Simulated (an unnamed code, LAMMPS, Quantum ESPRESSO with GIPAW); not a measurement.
# 7Li and 17O NMR of a model of germanate glass, part 2 of 3

LAMMPS, the unnamed code and Quantum ESPRESSO with GIPAW; PBE.

So far: A classical quench; DFT relaxation.

### Step 3. Field gradients

Quadrupolar couplings follow from the ground-state density, with its shape near the nuclei restored by PAW, so they come from a single point.

This step: DFT, PBE, plane waves, PAW, scalar-relativistic, field gradients; PAW set soft_1, on the relaxed atoms.

File input.yaml:

```yaml
crystal:
  lattice:
    - [8.88466643, 0.35264824, -0.04352995]
    - [0.35264824, 8.59766095, 0.37800084]
    - [-0.04352995, 0.37800084, 8.03417777]
  atoms:
    - { symbol: Ge, position: [0.19613492, 0.78106274, 0.2015127] }
    - { symbol: Ge, position: [0.72046821, 0.07619202, 0.77482006] }
[... 31 atom lines left out ...]
    - { symbol: O, position: [0.76176545, -0.00268659, 0.26704325] }
    - { symbol: O, position: [0.03892955, 0.07586352, 0.42307416] }
    - { symbol: O, position: [0.60009993, 0.60916312, 0.43101237] }
    - { symbol: O, position: [0.64326922, 0.22521567, 0.90717553] }
    - { symbol: O, position: [0.80618333, 0.5988066, 0.14750772] }
    - { symbol: O, position: [0.90139332, 0.15993503, 0.72599104] }
  symmetry: { detect: false }
kpoints:
  mp_grid: { grid: [2, 2, 2] }
scf:
  occupations: { method: fixed }
hamiltonian:
  xc: pbe
  pseudopotentials: { kind: paw, frozen_core: stored, paw: { folder: soft_1 } }
output:
  forces: true
  stress: true
  efg:
    quadrupole_moments_barn: { Ge: -0.196, K: 0.0603, Li: -0.0401, O: -0.02558 }
  write_density: true
  write_potential: true
  elf: true
  volumetric_format: npy
```

Run with:

```console
> dft run input.yaml --threads 4 --pin off --max-ram 14336MiB --backend cpu --events-out ev --progress --plain --runs-dir out
```

What it wrote:

```text
[... set-up, SCF cycles and energies left out ...]
--- PAW observables at the nuclei: V_zz in 10²¹ V/m², potentials from the cell's mean, atoms counted from 1 ---
  atom   1  Ge V_zz =    -8.085104   η = 0.9474   by run symmetry: not_imposed   C_q = +38.3174 MHz
            electrostatic potential = -4317.075513 V   contact ρ = none
  atom   2  Ge V_zz =   -10.316465   η = 0.6892   by run symmetry: not_imposed   C_q = +48.8924 MHz
            electrostatic potential = -4317.066025 V   contact ρ = none
  atom   3  Ge V_zz =   -10.783441   η = 0.6139   by run symmetry: not_imposed   C_q = +51.1055 MHz
            electrostatic potential = -4316.980246 V   contact ρ = none
  atom   4  Ge V_zz =   -14.502151   η = 0.4983   by run symmetry: not_imposed   C_q = +68.7295 MHz
            electrostatic potential = -4317.255282 V   contact ρ = none
  atom   5  Ge V_zz =    -7.734117   η = 0.2035   by run symmetry: not_imposed   C_q = +36.6540 MHz
            electrostatic potential = -4316.578570 V   contact ρ = none
  atom   6  Ge V_zz =    -9.374099   η = 0.8066   by run symmetry: not_imposed   C_q = +44.4263 MHz
            electrostatic potential = -4317.164057 V   contact ρ = none
  atom   7  Ge V_zz =    -6.658586   η = 0.7221   by run symmetry: not_imposed   C_q = +31.5568 MHz
            electrostatic potential = -4316.651711 V   contact ρ = none
  atom   8  K  V_zz =    -2.483098   η = 0.5733   by run symmetry: not_imposed   C_q = -3.6205 MHz
            electrostatic potential = -2064.273079 V   contact ρ = none
  atom   9  K  V_zz =    -2.463696   η = 0.7136   by run symmetry: not_imposed   C_q = -3.5922 MHz
            electrostatic potential = -2064.885740 V   contact ρ = none
  atom  10  K  V_zz =    +1.842839   η = 0.7087   by run symmetry: not_imposed   C_q = +2.6869 MHz
            electrostatic potential = -2063.856468 V   contact ρ = none
  atom  11  K  V_zz =    -1.944143   η = 0.9893   by run symmetry: not_imposed   C_q = -2.8347 MHz
            electrostatic potential = -2064.744839 V   contact ρ = none
  atom  12  K  V_zz =    -2.303700   η = 0.6369   by run symmetry: not_imposed   C_q = -3.3589 MHz
            electrostatic potential = -2064.331322 V   contact ρ = none
  atom  13  K  V_zz =    -2.061692   η = 0.7086   by run symmetry: not_imposed   C_q = -3.0060 MHz
            electrostatic potential = -2063.408005 V   contact ρ = none
  atom  14  Li V_zz =    +0.439096   η = 0.4665   by run symmetry: not_imposed   C_q = -0.4258 MHz
            electrostatic potential = -167.244677 V   contact ρ = none
  atom  15  Li V_zz =    +0.441943   η = 0.2884   by run symmetry: not_imposed   C_q = -0.4285 MHz
            electrostatic potential = -167.920184 V   contact ρ = none
  atom  16  Li V_zz =    +0.339135   η = 0.5049   by run symmetry: not_imposed   C_q = -0.3288 MHz
            electrostatic potential = -167.807048 V   contact ρ = none
  atom  17  Li V_zz =    +0.153916   η = 0.6300   by run symmetry: not_imposed   C_q = -0.1492 MHz
            electrostatic potential = -168.558082 V   contact ρ = none
  atom  18  Li V_zz =    +0.401842   η = 0.5371   by run symmetry: not_imposed   C_q = -0.3896 MHz
            electrostatic potential = -168.074920 V   contact ρ = none
  atom  19  Li V_zz =    +0.467497   η = 0.2552   by run symmetry: not_imposed   C_q = -0.4533 MHz
            electrostatic potential = -167.965684 V   contact ρ = none
  atom  20  O  V_zz =   +10.750494   η = 0.7835   by run symmetry: not_imposed   C_q = -6.6494 MHz
            electrostatic potential = -618.997266 V   contact ρ = none
  atom  21  O  V_zz =   +10.696567   η = 0.0636   by run symmetry: not_imposed   C_q = -6.6161 MHz
            electrostatic potential = -619.888702 V   contact ρ = none
  atom  22  O  V_zz =   +11.181304   η = 0.4511   by run symmetry: not_imposed   C_q = -6.9159 MHz
            electrostatic potential = -618.944169 V   contact ρ = none
  atom  23  O  V_zz =   +13.096062   η = 0.3019   by run symmetry: not_imposed   C_q = -8.1002 MHz
            electrostatic potential = -618.949520 V   contact ρ = none
  atom  24  O  V_zz =   +12.338734   η = 0.6222   by run symmetry: not_imposed   C_q = -7.6318 MHz
            electrostatic potential = -618.658334 V   contact ρ = none
  atom  25  O  V_zz =   +13.349894   η = 0.4038   by run symmetry: not_imposed   C_q = -8.2572 MHz
[...]
atom  26  O  V_zz =   +10.877808   η = 0.1076   by run symmetry: not_imposed   C_q = -6.7282 MHz
[...]
atom  27  O  V_zz =   +10.593703   η = 0.1794   by run symmetry: not_imposed   C_q = -6.5524 MHz
[...]
atom  28  O  V_zz =   +10.984690   η = 0.1856   by run symmetry: not_imposed   C_q = -6.7943 MHz
[...]
atom  29  O  V_zz =   +11.360811   η = 0.1384   by run symmetry: not_imposed   C_q = -7.0269 MHz
[...]
atom  30  O  V_zz =   +10.867688   η = 0.1496   by run symmetry: not_imposed   C_q = -6.7219 MHz
[...]
atom  31  O  V_zz =   +10.798723   η = 0.1037   by run symmetry: not_imposed   C_q = -6.6792 MHz
[...]
atom  32  O  V_zz =   +10.298509   η = 0.1085   by run symmetry: not_imposed   C_q = -6.3699 MHz
            electrostatic potential = -619.906616 V   contact ρ = none
  atom  33  O  V_zz =   +11.659282   η = 0.0359   by run symmetry: not_imposed   C_q = -7.2115 MHz
            electrostatic potential = -620.418877 V   contact ρ = none
  atom  34  O  V_zz =   +10.908019   η = 0.1296   by run symmetry: not_imposed   C_q = -6.7468 MHz
            electrostatic potential = -620.186185 V   contact ρ = none
  atom  35  O  V_zz =    -9.161882   η = 0.9291   by run symmetry: not_imposed   C_q = +5.6668 MHz
            electrostatic potential = -618.820641 V   contact ρ = none
  atom  36  O  V_zz =   +10.395430   η = 0.0880   by run symmetry: not_imposed   C_q = -6.4298 MHz
            electrostatic potential = -620.167310 V   contact ρ = none
  atom  37  O  V_zz =   +14.381238   η = 0.2189   by run symmetry: not_imposed   C_q = -8.8951 MHz
            electrostatic potential = -619.010820 V   contact ρ = none
  atom  38  O  V_zz =   +11.471569   η = 0.0884   by run symmetry: not_imposed   C_q = -7.0954 MHz
            electrostatic potential = -620.076501 V   contact ρ = none
  atom  39  O  V_zz =   +12.473453   η = 0.4598   by run symmetry: not_imposed   C_q = -7.7151 MHz
            electrostatic potential = -618.994441 V   contact ρ = none
--- Band table (eV; the first three rows and the last of 8) ---
[...]
```

Run time: 27 s. Hardware: 4 threads of Arm Neoverse V2, shared host; peak memory 2.6 GiB; 1.8 min of CPU time.

The largest coupling is 68.7 MHz, on Ge4 (Ge[4]).

### Step 4. The SCF step for GIPAW

The magnetic response is built on the occupied wave functions of its own program, converged tightly since errors pass straight into the currents. One k-point at (¼, ¼, ¼) stands for the zone, which converges faster than Γ at the same cost.

A patched development version of Quantum ESPRESSO. The PAW files were made with ld1.x from the pslibrary 1.0.0 recipes, with GIPAW reconstruction switched on.

File scf.in:

```
&control
  calculation = 'scf'
  prefix = 'x'
  outdir = './tmp/'
  pseudo_dir = './'
/
&system
  ibrav = 0
  nat = 39
  ntyp = 4
  ecutwfc = 50
  ecutrho = 330
  nbnd = 145
  nosym = .true.
/
&electrons
  conv_thr = 1.0d-09
  mixing_beta = 0.7
  electron_maxstep = 100
/
ATOMIC_SPECIES
  Ge 72.630 Ge.pbe-dn-kjpaw_psl.1.0.0-gipaw.UPF
  K 39.098 K.pbe-spn-kjpaw_psl.1.0.0-gipaw.UPF
  Li 6.940 Li.pbe-sl-kjpaw_psl.1.0.0-gipaw.UPF
  O 15.999 O.pbe-n-kjpaw_psl.1.0.0-gipaw.UPF
CELL_PARAMETERS angstrom
  8.88466643 0.35264824 -0.04352995
  0.35264824 8.59766095 0.37800084
  -0.04352995 0.37800084 8.03417777
ATOMIC_POSITIONS crystal
  Ge 0.19613492 0.78106274 0.20151270
  Ge 0.72046821 0.07619202 0.77482006
  Ge 0.71822449 0.49589951 0.30899109
  Ge 0.93021898 0.07830560 0.22359062
  Ge 0.51185689 0.29262537 0.05952900
  Ge 0.26600543 0.59531967 0.88232266
  Ge 0.98839146 0.24231724 0.53952264
  K 0.46658130 0.37091968 0.60996325
  K 0.55592846 0.85116717 0.11671085
  K 0.81576275 0.79643329 0.53293015
  K 0.15161754 0.20916854 0.91665111
  K 0.81699927 0.46502158 0.86186972
  K 0.31119819 -0.04299508 0.65896572
  Li 0.25820205 0.08373729 0.28779452
  Li 0.15904435 0.53174642 0.52509900
  Li 0.87486606 0.79661345 1.05078720
  Li 1.02036058 0.48317344 0.15751179
  Li 0.62993429 1.12816627 0.37627647
  Li 0.41022269 0.69802134 0.46986711
  O 0.29137451 0.76294396 0.00045887
  O 0.38813782 0.15803506 0.12731041
  O 0.04306215 0.92501049 0.12168001
  O 0.43862523 0.46646342 0.93648903
  O 0.60791060 0.33716090 0.24799987
  O 0.85379370 0.40148875 0.46882884
  O 0.09661793 0.52015855 0.93194773
  O 0.59618873 0.08572451 0.60278739
  O 0.31747717 0.86928234 0.33188702
  O 0.75921075 0.88703935 0.86538353
  O 0.16060800 0.30933759 0.59026781
  O 0.13597271 0.60969681 0.29964892
  O 0.29007157 0.64659595 0.66699672
  O 0.95485940 0.26302843 0.13295013
  O 0.76176545 -0.00268659 0.26704325
  O 0.03892955 0.07586352 0.42307416
  O 0.60009993 0.60916312 0.43101237
  O 0.64326922 0.22521567 0.90717553
  O 0.80618333 0.59880660 0.14750772
  O 0.90139332 0.15993503 0.72599104
K_POINTS crystal
  1
  0.25 0.25 0.25 1
```

Run with:

```console
> mpirun -np 4 pw.x -in scf.in > scf.out
```

What it wrote:

```text
bravais-lattice index     =            0
     lattice parameter (alat)  =      16.8030  a.u.
     unit-cell volume          =    4126.0196 (a.u.)^3
     number of atoms/cell      =           39
     number of atomic types    =            4
     number of electrons       =       290.00
     number of Kohn-Sham states=          145
     kinetic-energy cutoff     =      50.0000  Ry
     charge density cutoff     =     330.0000  Ry
     scf convergence threshold =      1.0E-09
     mixing beta               =       0.7000
     number of iterations used =            8  plain     mixing
     Exchange-correlation= SLA-PW-PBX-PBC
                           (   1   4   3   4   0   0   0)
[...]
Ge               14.00    72.63000     Ge( 1.00)
     K                 9.00    39.09800     K ( 1.00)
     Li                3.00     6.94000     Li( 1.00)
     O                 6.00    15.99900     O ( 1.00)

     No symmetry found
[...]
number of k points=     1
[...]
Dense  grid:   417639 G-vectors     FFT dimensions: ( 100,  96,  90)

     Smooth grid:   197059 G-vectors     FFT dimensions: (  75,  75,  72)

     Check: negative core charge=   -0.000003

     Initial potential from superposition of free atoms

     starting charge     289.8540, renormalised to     290.0000
     Starting wfcs are  221 randomized atomic wfcs

     Self-consistent Calculation

     iteration #  1     ecut=    50.00 Ry     beta= 0.70
     Davidson diagonalization with overlap
     ethr =  1.00E-02,  avg # of iterations =  1.0

     total energy              =   -3805.90093134 Ry
     estimated scf accuracy    <      11.53575917 Ry

     iteration #  2     ecut=    50.00 Ry     beta= 0.70
     Davidson diagonalization with overlap
     ethr =  3.98E-03,  avg # of iterations =  6.0

     total energy              =   -3810.02230839 Ry
     estimated scf accuracy    <      15.44685838 Ry

     iteration #  3     ecut=    50.00 Ry     beta= 0.70
     Davidson diagonalization with overlap
     ethr =  3.98E-03,  avg # of iterations =  2.0

     total energy              =   -3809.42612188 Ry
     estimated scf accuracy    <       3.26867189 Ry

     iteration #  4     ecut=    50.00 Ry     beta= 0.70
     Davidson diagonalization with overlap
     ethr =  1.13E-03,  avg # of iterations =  5.0

     total energy              =   -3812.47002144 Ry
     estimated scf accuracy    <       4.74473437 Ry

     iteration #  5     ecut=    50.00 Ry     beta= 0.70
     Davidson diagonalization with overlap
     ethr =  1.13E-03,  avg # of iterations =  1.0

     total energy              =   -3811.91522026 Ry
     estimated scf accuracy    <       2.25283845 Ry

     iteration #  6     ecut=    50.00 Ry     beta= 0.70
     Davidson diagonalization with overlap
     ethr =  7.77E-04,  avg # of iterations =  4.0

     total energy              =   -3812.48586024 Ry
     estimated scf accuracy    <       0.09883755 Ry

[...]
total energy              =   -3812.55361592 Ry
[...]
iteration # 37     ecut=    50.00 Ry     beta= 0.70
     Davidson diagonalization with overlap
     ethr =  1.87E-12,  avg # of iterations =  5.0

     total energy              =   -3812.55361592 Ry
     estimated scf accuracy    <          6.3E-09 Ry

     iteration # 38     ecut=    50.00 Ry     beta= 0.70
     Davidson diagonalization with overlap
     ethr =  1.87E-12,  avg # of iterations =  1.0

     total energy              =   -3812.55361592 Ry
     estimated scf accuracy    <          4.2E-09 Ry

     iteration # 39     ecut=    50.00 Ry     beta= 0.70
     Davidson diagonalization with overlap
     ethr =  1.45E-12,  avg # of iterations =  5.0

     End of self-consistent calculation
     [one-electron energies left out]

!    total energy              =   -3812.55361592 Ry
     total all-electron energy =    -39714.120315 Ry
     estimated scf accuracy    <          2.5E-10 Ry

     The total energy is the sum of the following terms:
     one-electron contribution =   -1929.95037391 Ry
     hartree contribution      =    1119.62372155 Ry
     xc contribution           =    -515.22979068 Ry
     ewald contribution        =   -1145.77565300 Ry
     one-center paw contrib.   =   -1341.22151988 Ry

     convergence has been achieved in  39 iterations
[...]
JOB DONE.
```

(Continued in part 3 of 3.)

[Banner, clock, file and message-heading lines were taken out of the pw.x and gipaw.x logs.]

[Logs are printed without paths, hosts, clocks, repeated set-up lines and the standing remarks that a program may print on its own settings, such as how far it seeks lower states.]

[Hosts, paths, dates, database ids (printed as entryN), source tags and the programs' standing remarks are cut or masked in the printed files.]

[Where a shifted k mesh is named, it is that of the shielding runs; field gradients and relaxations by the unnamed code can have run on the unshifted mesh.]

[This study's Quantum ESPRESSO runs used a patched development version (8.0dev).]
